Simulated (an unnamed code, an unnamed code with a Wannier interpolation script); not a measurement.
**Settings in Wannier-interpolated G0W0: ZrS2 (1T monolayer)**

Wanted: errors and cost of interpolated bands of ZrS2 (1T monolayer) under coarser or faulty settings.

Program: the unnamed code. Level of theory: maximally localised Wannier functions, LDA, plane waves, PAW. Results are calculated unless marked as measured.

This is a report of a sequence of runs, with most program output left out.

## Step 1: The structure

The cell holds 3 atoms: 1 Zr and 2 S. Cell: a = 3.611 Å, b = 3.611 Å, c = 28.900 Å, α = 90.0°, β = 90.0°, γ = 120.0°. Vacuum lies along c.

The structure was relaxed with LDA. The structure was generated from a model, not taken from a measurement. The runs that relaxed it are not among those shown. The default PAW set here is soft_2. Its files were made with PBE. The Coulomb interaction is cut off across the vacuum.

## Step 2: Wannier model on 24×24×1

Localised functions give a small Hamiltonian that interpolates between mesh points at no cost.

The input, input.yaml:

```yaml
crystal:
  lattice:
    - [3.6112104441, 0.0, 0.0]
    - [-1.805605222, 3.127399983, 0.0]
    - [0.0, 0.0, 28.9]
  atoms:
    - { symbol: Zr, position: [0.0, 0.0, 0.5] }
    - { symbol: S, position: [0.3333333333, 0.6666666667, 0.5497265268] }
    - { symbol: S, position: [0.6666666667, 0.3333333333, 0.4502734732] }
  periodic: [true, true, false]
kpoints:
  mp_grid: { grid: [12, 12, 1] }
hamiltonian:
  xc: lda
scf:
  occupations: { method: fixed }
  n_extra_bands: 160
output:
  wannier:
    kmesh: [24, 24, 1]
    projections: [{ species: S, l: p, shell: 3 }, { species: Zr, l: d, shell: 4 }]
    minimise: true
    write_hr: true
    seedname: w
    conv_tol: 1.0e-07
    max_iter: 4000
    disentanglement:
      window: [-11.17, 0.98]
      frozen_window: [-11.17, -2.52]
      conv_tol: 1.0e-08
```

Started as:

```bash
dft run input.yaml --threads 12 --pin off --max-ram 27648MiB --backend cpu --events-out ev --progress --plain --runs-dir out
```

Run time: 45 s. Hardware: 12 threads of Intel Xeon 6975P-C (Granite Rapids), shared host; peak memory 11 GiB.

Numbers from this step:

| Item | Value |
| --- | --- |
| gauge-invariant spread | 24.88 Å² |
| diagonal spread | 0.004620 Å² |
| off-diagonal spread | 1.088 Å² |
| total spread | 25.97 Å² |
| least projectability | 0.3443 |
| localisation steps | 28 |
| disentanglement steps | 143 |
| r.m.s. interpolation error | 1.61e-5 eV |
| r.m.s. error near the gap | 1.65e-5 eV |

Near the gap the model misses directly solved bands by 0.0 meV r.m.s. and by 0 meV at most in the window tested. This tests the starting bands, not the corrections carried with them.

## Step 3: Wannier model on 12×12×1

input.yaml, as its differences from that of step 2:

```diff
@@ -19,3 +19,3 @@
   wannier:
-    kmesh: [24, 24, 1]
+    kmesh: [12, 12, 1]
     projections: [{ species: S, l: p, shell: 3 }, { species: Zr, l: d, shell: 4 }]
```

Elapsed: 19 s, on 12 threads; peak memory 3.3 GiB; 3.3 min of CPU time.

Numbers from this step:

* gauge-invariant spread: 24.07 Å²
* diagonal spread: 0.004390 Å²
* off-diagonal spread: 1.157 Å²
* total spread: 25.24 Å²
* least projectability: 0.3708
* localisation steps: 23
* disentanglement steps: 58
* r.m.s. interpolation error: 2.43e-4 eV
* r.m.s. error near the gap: 2.47e-4 eV

Near the gap the model misses directly solved bands by 0.2 meV r.m.s. and by 1 meV at most in the window tested. This tests the starting bands, not the corrections carried with them.

Frozen up to 3.99 eV; above it the model need not follow the bands. Electronic bands along the path, in eV, zero at the valence-band top; v1 is the highest filled band, c1 the lowest empty one:

| point | v4 | v3 | v2 | v1 | c1 | c2 | c3 | c4 |
| --- | --- | --- | --- | --- | --- | --- | --- | --- |
| Γ | -2.77 | -0.98 | 0.00 | 0.00 | 1.57 | 1.57 | 2.53 | 5.37 |
| halfway | -2.50 | -2.44 | -0.92 | -0.51 | 1.37 | 2.84 | 3.22 | 4.62 |
| M | -2.55 | -2.42 | -1.24 | -0.96 | 0.99 | 3.44 | 3.78 | 5.78 |
| halfway | -2.37 | -2.22 | -1.88 | -1.30 | 1.73 | 3.35 | 3.44 | 5.16 |
| K | -3.28 | -1.92 | -1.92 | -1.65 | 2.34 | 3.16 | 3.16 | 5.42 |
| halfway | -2.86 | -2.06 | -1.65 | -0.53 | 2.01 | 2.31 | 3.57 | 4.63 |
| Γ | -2.77 | -0.98 | 0.00 | 0.00 | 1.57 | 1.57 | 2.53 | 5.37 |

The same for Kohn-Sham, solved directly:

| point | v4 | v3 | v2 | v1 | c1 | c2 | c3 | c4 |
| --- | --- | --- | --- | --- | --- | --- | --- | --- |
| Γ | -2.77 | -0.98 | 0.00 | 0.00 | 1.57 | 1.57 | 2.53 | 5.37 |
| M | -2.55 | -2.42 | -1.24 | -0.96 | 0.99 | 3.44 | 3.78 | 5.78 |
| K | -3.28 | -1.92 | -1.92 | -1.65 | 2.34 | 3.16 | 3.16 | 5.42 |
| Γ | -2.77 | -0.98 | 0.00 | 0.00 | 1.57 | 1.57 | 2.53 | 5.37 |

## Step 4: A faulty Wannier input

input.yaml, as its differences from that of step 3:

```diff
@@ -20,3 +20,3 @@
     kmesh: [12, 12, 1]
-    projections: [{ species: S, l: p, shell: 3 }, { species: Zr, l: d, shell: 4 }]
+    projections: [{ species: Zr, l: d, shell: 4 }]
     minimise: true
```

It took 20 s on 12 threads; peak memory 3.3 GiB.

The run ended with an error after its SCF cycle had converged; no result of it is taken.

The program's message: “Error: <dir> frozen window holds 9 > num_wann = 5 bands at ik = 0 (ik counts from 0, the k-points of the .win, .mmn and .eig files from 1)”

The fault put into this input: trial orbitals that do not span the target bands.

## Step 5: G0W0: 12×12×1 mesh, 530 empty bands, screening to 80 eV

G0W0 replaces the xc potential by the self-energy, built once from these orbitals. Only a window of levels is corrected, while the sums run over the empty bands that the input names.

This step: G0W0 on LDA, plane waves, PAW.

input.yaml, the sections that differ from step 4:

```yaml
scf:
  occupations: { method: fixed }
gw:
  n_empty_bands: 530
  ecut_chi: 80.0
  qp_bands: [v6, c3]
  screening: { model: contour_deformation }
# crystal, kpoints, hamiltonian: as in step 4
# output: removed
```

Elapsed: 16 min, on 12 threads; peak memory 7.7 GiB.

The G0W0 gap on the mesh is 2.216 eV.

## Step 6: G0W0: 6×6×1 mesh, 530 empty bands, screening to 80 eV

input.yaml, as its differences from that of step 5:

```diff
@@ -11,3 +11,3 @@
 kpoints:
-  mp_grid: { grid: [12, 12, 1] }
+  mp_grid: { grid: [6, 6, 1] }
 hamiltonian:
```

The job ended after 88 s (12 threads; peak memory 5.1 GiB).

The G0W0 gap on the mesh is 2.113 eV.

## Step 7: G0W0: 12×12×1 mesh, 246 empty bands, screening to 48 eV, plasmon pole

input.yaml, the sections that differ from step 6:

```yaml
kpoints:
  mp_grid: { grid: [12, 12, 1] }
gw:
  n_empty_bands: 246
  ecut_chi: 48
  qp_bands: [v6, c3]
  screening: { model: godby_needs }
# crystal, hamiltonian, scf: as in step 6
```

Elapsed: 4.1 min, on 12 threads; peak memory 3.3 GiB; 39 min of CPU time.

The G0W0 gap on the mesh is 2.198 eV.

## Step 8: Interpolated results

Times are wall times on 12 threads of Intel Xeon 6975P-C (Granite Rapids), shared host, good to a factor of about two.

| GW mesh | empty bands | cutoff (eV) | frequency | gap on mesh (eV) | gap over zone (eV) | direct gap (eV) | valence width (eV) | GW time |
| --- | --- | --- | --- | --- | --- | --- | --- | --- |
| 12×12×1 | 530 | 80 | contour deformation | 2.216 | 2.215 | 2.935 | 4.509 | 16 min |
| 6×6×1 | 530 | 80 | contour deformation | 2.113 | 2.122 | 2.843 | 4.516 | 88 s |
| 12×12×1 | 246 | 48 | plasmon pole | 2.198 | 2.198 | 2.974 | 4.898 | 4.1 min |

## Step 9: Results

| Item | Value |
| --- | --- |
| 12×12×1 mesh, 530 empty bands, screening to 80 eV | 2.22 eV |
| 6×6×1 mesh, 530 empty bands, screening to 80 eV | 2.12 eV |
| 12×12×1 mesh, 246 empty bands, screening to 48 eV, plasmon pole | 2.20 eV |

The largest change, −0.09 eV in the gap over the zone, comes with 6×6×1 mesh, 530 empty bands, screening to 80 eV. The first run is a reference, not a converged one, and where a row moves several settings no single cause can be named. Rows on another GW mesh add that mesh's corrections to the bands of the one model. Coarser Wannier mesh (12×12×1): the miss near the gap goes from under 1 (the model on 24×24×1) to under 1 meV and the total spread from 26.0 to 25.2 Å². With 6×6×1 mesh, 530 empty bands, screening to 80 eV the gap over the zone moves by −0.09 eV and that on the mesh by −0.10 eV. With 12×12×1 mesh, 246 empty bands, screening to 48 eV, plasmon pole the gap over the zone moves by −0.02 eV and that on the mesh by −0.02 eV. Gaps over the zone and on the mesh differ where an edge lies off the mesh, or where a GW run starts from another density: the starting gap over the zone is 0.987 eV, on the GW meshes it is 0.987 eV and 0.978 eV. The many-body steps are scalar-relativistic: spin-orbit coupling is not in them.

[Paths, hosts, dates, memory and timing lines, banners, echoed tables and standing remarks are left out of the program output.]

[Logs are printed without paths, hosts, clocks, repeated set-up lines and the standing remarks that a program may print on its own settings, such as how far it seeks lower states.]

[Runs of the session that timed out or met a known fault of the program may be left out.]

[Hosts, paths, dates, database ids (printed as entryN), source tags and the programs' standing remarks are cut or masked in the printed files.]
